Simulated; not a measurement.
## ScInS3 (model cell, started as cubic perovskite with In in the octahedra): from the cell to its phonons

It takes space group Pm-3m (No. 221, cubic). The conventional cell has a = 4.869 Å, b = 4.869 Å, c = 4.869 Å, α = 90.00°, β = 90.00°, γ = 90.00°. Nearest to Sc lie 12 S at 3.44 Å. Nearest to In lie 6 S at 2.43 Å. S has 2 In at 2.43 Å and 4 Sc at 3.44 Å nearest. Farther neighbours and most contacts between anions are not listed.

```
method                                                  : DFT PBEsol, scalar-relativistic, plane waves, PAW; PAW set soft_1
program                                                 : unnamed code
settings of one run                                     : cutoff 420 eV, 8×8×8 k-mesh, 2×2×2 q-mesh, Methfessel-Paxton occupations, smearing width 0.2 eV, PAW set soft 1
cost                                                    : 2 runs, 4.5 min in all on 4 threads of Arm Neoverse V2, shared host (the runs of this entry)
notes                                                   : The structure was built from a prototype and need not be the compound’s stable phase. The program’s warnings: vibrations at or below zero. With no gap, or one that is small against the smearing, the frequencies hang on the k mesh and the smearing, most of all near Kohn anomalies. The PAW files were made for PBE and serve the other functionals too. The starting cell was built on a prototype and not taken from a measurement, so the phase need not exist. These are harmonic frequencies at zero temperature: anharmonic shifts, linewidths and thermal expansion are left out.
space group (within 0.01 Å)                             : Pm-3m
volume per atom                                         : 23.1 Å³
electronic character                                    : no gap on this mesh
highest optical mode at the zone centre (no LO-TO term) : 423 cm⁻¹
lowest optical zone-centre mode                         : -237 cm⁻¹
lowest mode on the q mesh (acoustic modes at Γ apart)   : -264 cm⁻¹
highest frequency on the path or at a solved wavevector : 460 cm⁻¹
imaginary modes on the 2×2×2 q mesh                     : yes
```

Modes are clearly imaginary (beyond 10i cm⁻¹) at 4 of the 4 irreducible wavevectors, most at q = (-0.5, -0.5, -0.5) (264.3i cm⁻¹), so this structure is not a minimum of the energy. The optical modes at Γ span -237 to 423 cm⁻¹ (negative means imaginary).

[Logs are printed without paths, hosts, clocks, repeated set-up lines and the standing remarks that a program may print on its own settings, such as how far it seeks lower states.]

[Hosts, paths, dates, database ids (printed as entryN), source tags and the programs' standing remarks are cut or masked in the printed files.]
